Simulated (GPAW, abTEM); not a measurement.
# PtS2 monolayer, P on a S site: independent atoms against a DFT potential

Question: image and diffraction simulations usually add up neutral spherical atoms. How large is the error for a PtS2 monolayer, P on a S site, in scanning-probe images and phase-contrast images?

The sheet lies in the middle of a cell with vacuum above and below. All numbers are calculated.

## Step 1: Find the equilibrium geometry

The density hangs on the geometry, so the atoms are relaxed first, from slightly displaced sites so that no symmetry traps them, in the host's fixed cell.

Settings: GPAW 26.7.0, PBE, 400 eV, 1×1×1 k-points, Fermi–Dirac width 0.05 eV, spin-polarised, BFGS to 0.05 eV/Å.

```console
$ OMP_NUM_THREADS=1 mpirun -n 4 gpaw python run.py > gpaw.log
```

```text
BFGS:    0     -187.486604        1.447716
BFGS:    1     -187.679129        1.273066
BFGS:    2     -187.912077        0.457811
BFGS:    3     -187.930897        0.377848
...
BFGS:    6     -187.990120        0.067009
BFGS:    7     -187.991150        0.055346
BFGS:    8     -187.992685        0.046765
cell  10.7100 12.3668 11.6600  90.00 90.00 90.00
```

After 8 steps the energy has changed by -0.506 eV; the last force printed is 0.047 eV/Å. It took 16 min on 4 cores of Arm Neoverse N1 (shared host), peak memory 2.1 GiB.

Shortest distances after relaxation: P–Pt 2.328 Å, Pt–S 2.390 Å, P–S 3.064 Å, S–S 3.200 Å.

## Step 2: The all-electron density

Fast electrons feel the potential of the nuclei and of all the electrons, so the PAW density is rebuilt with its core regions. Subtracting spherical free atoms from the same code cancels the cores and leaves the deformation density Δρ, the part due to bonding.

Settings: PBE, 500 eV, 1×1×1 k-points, Fermi–Dirac width 0.05 eV, spin-polarised; supercell of 36 atoms.

```console
$ OMP_NUM_THREADS=1 mpirun -n 4 gpaw python run.py > gpaw.log
```

```text
|iter:   1|       0s | -208.071969 | +0.44 |       |  +3.5951|
|iter:   2|      13s | -201.441135 | -0.78 | -0.97 |  +3.4307|
|iter:   3|      27s | -189.269330 | -0.96 | -1.06 |  +2.3425|
...
|iter:  17|     216s | -188.557270c| -6.80 | -4.31c|  +0.9699|
|iter:  18|     230s | -188.557283c| -7.38 | -4.69c|  +0.9693|
|iter:  19|     238s | -188.557294c| -7.47c| -4.86c|  +0.9695|
```

```text
grid (112, 128, 126)  electrons 1319.000  moved by bonding 9.428 e
deformation density beyond 0.5 A of the nuclei: max 0.339, min -0.824 e/A^3
```

Deformation density in a plane through the shortest contact of the P atom at the origin, in 0.01 e/Å³ (clipped at ±99); x from -1.6 to 3.9 Å, y from 2.4 down to -2.4 Å:

```text
  6 -28   .   .   . -48   1  14   4   .   .  -7  -4  -2  -1  -1
  6 -21 -10   .   . -18   1   9  -3  -9   .  -4  -3  -2  -1  -1
  4  -1   0 -41 -19   1   3   3   0   2  11   8   2   0  -1  -1
  1   2   5   9  13   9   2   1   3   8  10   6   3   0   0  -1
 -1   1   6  14  15   3  -2   2   3  -3 -24 -23  -2   0   3   2
 -1  -2  -1   1   .  -6  -2  10   5  -6 -22   .  -3  -8   7  10
 -2  -3  -5  -5   .   .   8  19   3 -61   .   . -47 -20   7  11
 -1  -2  -1   0   .  -4   5  13   5  -9   3   .  -6  -6   4   5
 -1  -1   0   0  -2  -5  -1   4   3   0 -13 -30  -6  -1   1   2
  0  -1  -1  -1  -2  -3  -2   0   1   2   5   9   9   4   1   1
  0   0  -1  -1  -1  -2  -1  -1  -1   1   6  11   6   1   3   3
  0   0   0  -1  -1  -1  -1  -1  -2  -3  -4  -2   .  -5   9   6
  0   0   0   0   0  -1  -1  -1  -2  -3  -5   .   .   2  14   7
```

Atoms in or within 0.15 Å of the plane: Pt (-0.5, 2.3), Pt (2.3, 0.0), S (2.7, -2.4), P (0.0, 0.0) Å. Dots mark points within about 0.45 Å of a nucleus; large values next to them are atomic features.

Along the shortest contact from the P atom at the map's origin, P–Pt at 2.33 Å, Δρ is +0.15 e/Å³ at the midpoint and highest, +0.19, 1.00 Å from P (points within 0.5 Å of a nucleus left out): a bond charge, the mark of covalency, pulled towards P. At the midpoints of other shortest contacts it is +0.10 (Pt–S, 2.39 Å), +0.01 (S–P, 3.06 Å) and +0.01 (S–S, 3.20 Å) e/Å³. Point values carry grid noise of about 0.01 e/Å³. The cell's moment is 0.97 μB; the largest inside an atomic sphere is 0.17 μB. The run needed 19 iterations, 5.6 min.

Atoms whose charge stands out: P36 -0.030, S16 -0.141, S31 -0.139, S27 -0.135, S24 -0.098, S33 -0.098 e; averages by element: Pt +0.218, S -0.113, P -0.030 e.

## Step 3: Scanning probe: integrated centre of mass and ABF

The integrated centre-of-mass signal follows the projected potential of a thin sample, so it responds to any shift of charge; annular bright field is given beside it. The probe is focused on the sheet.

Settings: abTEM 1.0.9, 60 kV, 2×1×1 cells, grid 154×89, 12 slices, atoms at rest, semi-angle 25 mrad, ABF 12–25 mrad, Gaussian source blur σ = 0.35 Å; iCOM in arbitrary units. Columns, named by their atoms per repeat: P (5.36, 7.21), S_1st (5.35, 5.17), S_2nd (8.95, 7.22), Pt_3rd (5.35, 3.09), Pt_far (10.71, 0.00), S_far (10.71, 2.06), void (2.95, 3.09) Å; 'void' is a point in the widest open channel, away from the defect; 1st, 2nd and so on count shells round it.

| column | iCOM − void, atoms | bonded | change (%) | ABF, atoms (%) | bonded (%) |
| --- | --- | --- | --- | --- | --- |
| P | 0.0049 | 0.0051 | +4.5 | 76.16 | 76.15 |
| S_1st | 0.0052 | 0.0052 | +0.2 | 76.22 | 76.21 |
| S_2nd | 0.0049 | 0.0048 | -2.2 | 76.12 | 76.12 |
| Pt_3rd | 0.0191 | 0.0196 | +2.8 | 70.89 | 70.85 |
| Pt_far | 0.0189 | 0.0194 | +2.7 | 71.69 | 71.66 |
| S_far | 0.0050 | 0.0048 | -3.0 | 76.32 | 76.31 |

Against the void, S_far changes by -3.0 % and P by +4.5 %. Screening by site charges alone doesn't account for these signs and sizes; the redistribution between atoms, bonds and voids matters as well. At these points the largest ABF change is 0.034 % of the beam. Time: 40 s.

## Step 4: Phase-contrast images through focus

Defocus sets how strongly, and with which sign, the lens passes each spatial frequency; bonding changes the potential mostly at the lowest ones. Defocus counts from the exit plane, 5.4 Å below the sheet's middle.

Settings: abTEM 1.0.9, 60 kV, 1×1×1 cells, grid 134×155, 12 slices, atoms at rest, Cs 10 μm, focal spread 20 Å, aperture 35 mrad; positive defocus is underfocus. Intensity relative to vacuum, independent atoms / with bonding. Columns, named by their atoms per repeat: P (5.36, 7.21), S_1st (5.35, 5.17), S_2nd (8.95, 7.22), Pt_3rd (5.35, 3.09), Pt_far (10.71, 0.00), S_far (10.71, 2.06), void (2.95, 3.09) Å; 'void' is a point in the widest open channel, away from the defect; 1st, 2nd and so on count shells round it.

| defocus (Å) | P | S_1st | S_2nd | Pt_3rd | Pt_far | void |
| --- | --- | --- | --- | --- | --- | --- |
| -200 | 0.675 / 0.676 | 0.654 / 0.655 | 0.658 / 0.658 | 0.694 / 0.692 | 0.697 / 0.694 | 1.165 / 1.166 |
| -130 | 1.330 / 1.328 | 1.324 / 1.323 | 1.323 / 1.322 | 1.516 / 1.526 | 1.507 / 1.517 | 0.801 / 0.799 |
| 40 | 0.989 / 0.989 | 1.010 / 1.011 | 0.996 / 0.997 | 0.898 / 0.898 | 0.902 / 0.901 | 1.001 / 1.001 |
| 130 | 1.420 / 1.425 | 1.426 / 1.432 | 1.427 / 1.434 | 1.294 / 1.288 | 1.294 / 1.288 | 0.786 / 0.785 |
| 200 | 0.603 / 0.602 | 0.588 / 0.587 | 0.606 / 0.604 | 0.737 / 0.736 | 0.736 / 0.736 | 1.179 / 1.180 |

The largest change at any listed point, and its share of that image's contrast range (maximum minus minimum): 0.003 (1 %) at -200 Å, 0.010 (1 %) at -130 Å, 0.001 (0 %) at 40 Å, 0.007 (1 %) at 130 Å, 0.002 (0 %) at 200 Å.

## Step 5: Answer

Putting the DFT potential in place of independent atoms changes iCOM column contrast by -3.0 to +4.5 % and phase contrast by up to 1 % of its range. The shortest bond, P–Pt, has Δρ = +0.15 e/Å³ at its midpoint, a covalent bond charge. Limits: the bonding term is static and added to Lobato atoms; no inelastic scattering; a small supercell, so defects interact, no magnetic field; a ferromagnetic start is the only order tried, and the real ground state may be antiferromagnetic or insulating.

[Outputs are excerpts: Python notices, other lines and further rows are left out; steps that failed or that the build refused (PBEsol, TPSS) are not shown.]

[Logs are printed without paths, hosts, clocks, repeated set-up lines and the standing remarks that a program may print on its own settings, such as how far it seeks lower states.]
